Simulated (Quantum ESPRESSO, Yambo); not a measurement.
# Te2Mo (2H monolayer): bands and cutoff in G0W0 with Yambo, part 2 of 2

Wanted: a converged G0W0 gap of Te2Mo (2H monolayer), or an estimate of the limit.

Quantum ESPRESSO 7.5 and Yambo 5.3.0; PBE and many-body steps on it, plane waves. Known limits of the many-body steps: not at the basis limit; no spin-orbit coupling.

So far. Step 2 (Empty states on the mesh, 6×6×1 mesh, 279 bands): On this mesh the gap is 1.070 eV. Step 4 (82 bands, 81.6 eV): The gap on the mesh goes from 1.07 eV to 1.73 eV, a correction of +0.67 eV.

## 5. 146 bands, 108.8 eV

Level of this step: G0W0 on PBE, plane waves, norm-conserving pseudopotentials (Yambo).

gw2.in

```
HF_and_locXC
gw0
dyson
ppa
em1d
rim_cut
rim_w
RandQpts= 3000000
RandGvec= 100 RL
CUTGeo= "slab z"
RandGvecW= 9 RL
EXXRLvcs= 88 Ry
VXCRLvcs= 352 Ry
Chimod= "HARTREE"
% BndsRnXp
 1 | 146 |
%
NGsBlkXp= 8 Ry
% LongDrXp
 1 | 1 | 0 |
%
% GbndRnge
 1 | 146 |
%
DysSolver= "n"
ExtendOut
PPAPntXp= 27.21138 eV
% QPkrange
 7 | 7 | 30 | 33 |
 1 | 1 | 30 | 33 |
%
```

The run is started by

```console
OMP_NUM_THREADS=1 mpirun -n 4 yambo -F gw2.in -J gw2 -C gw2 > gw2.log
```

Log:

```text
 Yambo, version 5.3.0

 [02] CORE Variables Setup
 =========================

  [... cell, symmetries and grids as in the set-up ...]

  [02.05] Energies & Occupations
  ==============================

  [X] === General ===
  [X] Electronic Temperature                        :  0.000000  0.000000 [eV K]
  [X] Bosonic    Temperature                        :  0.000000  0.000000 [eV K]
  [X] Finite Temperature mode                       : no
  [X] El. density                                   :  0.33221E+24 [cm-3]
  [X] Fermi Level                                   :  2.609118 [eV]

  [X] === Gaps and Widths ===
  [X] Conduction Band Min                           :  1.069542 [eV]
  [X] Valence Band Max                              :  0.000000 [eV]
  [X] Filled Bands                                  :  31
  [X] Empty Bands                                   :   32  279
  [X] Direct Gap                                    :  1.069542 [eV]
  [X] Direct Gap localized at k                     :   7
  [X] Indirect Gap                                  :  1.069542 [eV]
  [X] Indirect Gap between kpts                     :   7   7
  [X] Last valence band width                       :  0.685569 [eV]
  [X] 1st conduction band width                     :  1.949223 [eV]

 [03] Transferred momenta grid and indexing
 ==========================================

 IBZ Q-points                                      :   7
 BZ  Q-points                                      :   36

 K/Q-points units:
 rlu = crystal or reduced units; cc = cartesian coordinates; iku = interal k-units

 Q [1]          [rlu]:  0.000000  0.000000  0.000000
 Q [2]          [rlu]:  0.27625E-18  0.16667       0.0000
 Q [3]          [rlu]:  0.55249E-18  0.33333       0.0000
[...]
RL volume               :  0.196952 [a.u.]
  Integrated volume       :  0.196943 [a.u.]

  [09.03] RIM integrals
  =====================

  Comparison between head Wc = W - v averages: < Wc > [au] RIM-W/RIM

   < -Wc [Q = 1] > 0.426808E-1 0.835422E-4 * < -Wc [Q = 2] > 0.005467 0.005285
   < -Wc [Q = 3] > 0.977410E-3 0.958961E-3 * < -Wc [Q = 4] > 0.333872E-3 0.330518E-3
   < -Wc [Q = 5] > 0.001418 0.001384 * < -Wc [Q = 6] > 0.470069E-3 0.464916E-3
   < -Wc [Q = 7] > 0.226237E-3 0.224718E-3

  Comparison between head Wc = W - v averages: < Wc > [au] RIM-W/RIM

   < -Wc [G = 1,G`=0] > 0.426808E-1 0.835422E-4 * < -Wc [G = 2,G`=0] >-0.002483 0.000000
   < -Wc [G = 3,G`=0] >-0.002483 0.000000 * < -Wc [G = 4,G`=0] >-0.370968E-4  0.00000
   < -Wc [G = 5,G`=0] >-0.370968E-4  0.00000 * < -Wc [G = 6,G`=0] > 0.180513E-3  0.00000
   < -Wc [G = 7,G`=0] > 0.180513E-3  0.00000 * < -Wc [G = 8,G`=0] >-0.188624E-4  0.00000
   < -Wc [G = 9,G`=0] >-0.188624E-4  0.00000

 [10] G0W0 (W PPA)
 =================

 [  GW  ] Bands range     :    1  146
 [GW/PPA] G damping       :  0.100000 [eV]

 QP @ state[ 1 ] K range:  1  1
 QP @ state[ 1 ] b range:   30   33
 QP @ state[ 2 ] K range:   7   7
 QP @ state[ 2 ] b range:   30   33

  Sc/G bands                                       :    1  146
  Sc/G damping                                     :  0.100000 ev
  Sc bands terminator                              : no
  Sx RL components                                 :  17489

  QP @ state[ 1 ] K range                          :  1  1
  QP @ state[ 1 ] b range                          :   30   33
  QP @ state[ 2 ] K range                          :   7   7
  QP @ state[ 2 ] b range                          :   30   33
  GF energies kind                                 : Perdew, Burke & Ernzerhof(X)+Perdew, Burke & Ernzerhof(C)
  GF WF`s kind                                     : Perdew, Burke & Ernzerhof(X)+Perdew, Burke & Ernzerhof(C)
  Xs energies kind                                 : Perdew, Burke & Ernzerhof(X)+Perdew, Burke & Ernzerhof(C)
  Xs WF`s kind                                     : Perdew, Burke & Ernzerhof(X)+Perdew, Burke & Ernzerhof(C)

 [14] Game Over & Game summary
```

Numbers from this step:

| Item | Value |
| --- | --- |
| G0W0 gap on the points computed | 1.730 eV |
| starting gap on the mesh | 1.070 eV |
| k of the valence top | 0.3333, 0.3333, 0 |
| k of the conduction bottom | 0.3333, 0.3333, 0 |
| least direct G0W0 gap on the computed points | 1.730 eV |
| Z at the valence top | 0.7216 |
| Z at the conduction bottom | 0.7151 |

Against G0W0 in Yambo (6×6×1 mesh, 82 bands, screening to 81.6 eV, Godby-Needs plasmon pole), the gap moves by −0.005 eV.

## 6. 279 bands, 136.1 eV

gw3.in, as its differences from gw2.in of step 5:

```diff
@@ -15,5 +15,5 @@
 % BndsRnXp
- 1 | 146 |
+ 1 | 279 |
 %
-NGsBlkXp= 8 Ry
+NGsBlkXp= 10 Ry
 % LongDrXp
@@ -22,3 +22,3 @@
 % GbndRnge
- 1 | 146 |
+ 1 | 279 |
 %
```

The run is started by

```console
OMP_NUM_THREADS=1 mpirun -n 4 yambo -F gw3.in -J gw3 -C gw3 > gw3.log
```

Log:

```text
 Yambo, version 5.3.0

 [02] CORE Variables Setup
 =========================

  [... cell, symmetries and grids as in the set-up ...]

  [02.05] Energies & Occupations
  ==============================

  [X] === General ===
  [X] Electronic Temperature                        :  0.000000  0.000000 [eV K]
  [X] Bosonic    Temperature                        :  0.000000  0.000000 [eV K]
  [X] Finite Temperature mode                       : no
  [X] El. density                                   :  0.33221E+24 [cm-3]
[...]
QP @ state[ 1 ] b range                          :   30   33
  QP @ state[ 2 ] K range                          :   7   7
  QP @ state[ 2 ] b range                          :   30   33
  GF energies kind                                 : Perdew, Burke & Ernzerhof(X)+Perdew, Burke & Ernzerhof(C)
  GF WF`s kind                                     : Perdew, Burke & Ernzerhof(X)+Perdew, Burke & Ernzerhof(C)
  Xs energies kind                                 : Perdew, Burke & Ernzerhof(X)+Perdew, Burke & Ernzerhof(C)
  Xs WF`s kind                                     : Perdew, Burke & Ernzerhof(X)+Perdew, Burke & Ernzerhof(C)

 [14] Game Over & Game summary
```

This step gave:

- G0W0 gap on the points computed: 1.701 eV
- starting gap on the mesh: 1.070 eV
- k of the valence top: 0.3333, 0.3333, 0
- k of the conduction bottom: 0.3333, 0.3333, 0
- least direct G0W0 gap on the computed points: 1.701 eV

Against G0W0 in Yambo (6×6×1 mesh, 146 bands, screening to 108.8 eV, Godby-Needs plasmon pole), the gap moves by −0.029 eV.

## 7. The runs together

```
                run   mesh  bands  screening cutoff (eV)  DFT gap (eV)  gap on the mesh (eV)  direct (eV)
  82 bands, 81.6 eV  6×6×1     82                   81.6         1.070                 1.735        1.735
146 bands, 108.8 eV  6×6×1    146                  108.8         1.070                 1.730        1.730
279 bands, 136.1 eV  6×6×1    279                  136.1         1.070                 1.701        1.701
```

## 8. Results

```yaml
82_bands_81p6_ev: 1.735 eV
146_bands_108p8_ev: 1.730 eV
279_bands_136p1_ev: 1.701 eV
known_limits: not at the basis limit; no spin-orbit coupling
```

**Reading.** From the first rung to the last the gap moves by −0.03 eV. The steps are not yet shrinking, so no limit is drawn. In the G0W0 runs levels were corrected at 2 k points alone, so a gap called «on the mesh» is the least over those, and an edge elsewhere would be missed. The many-body steps are scalar-relativistic: spin-orbit coupling is not in them.

[Paths, hosts, dates, memory and timing lines, banners, echoed tables and standing remarks are left out of the program output.]

[Logs are printed without paths, hosts, clocks, repeated set-up lines and the standing remarks that a program may print on its own settings, such as how far it seeks lower states.]

[Runs of the session that timed out or met a known fault of the program may be left out.]

[Hosts, paths, dates, database ids (printed as entryN), source tags and the programs' standing remarks are cut or masked in the printed files.]
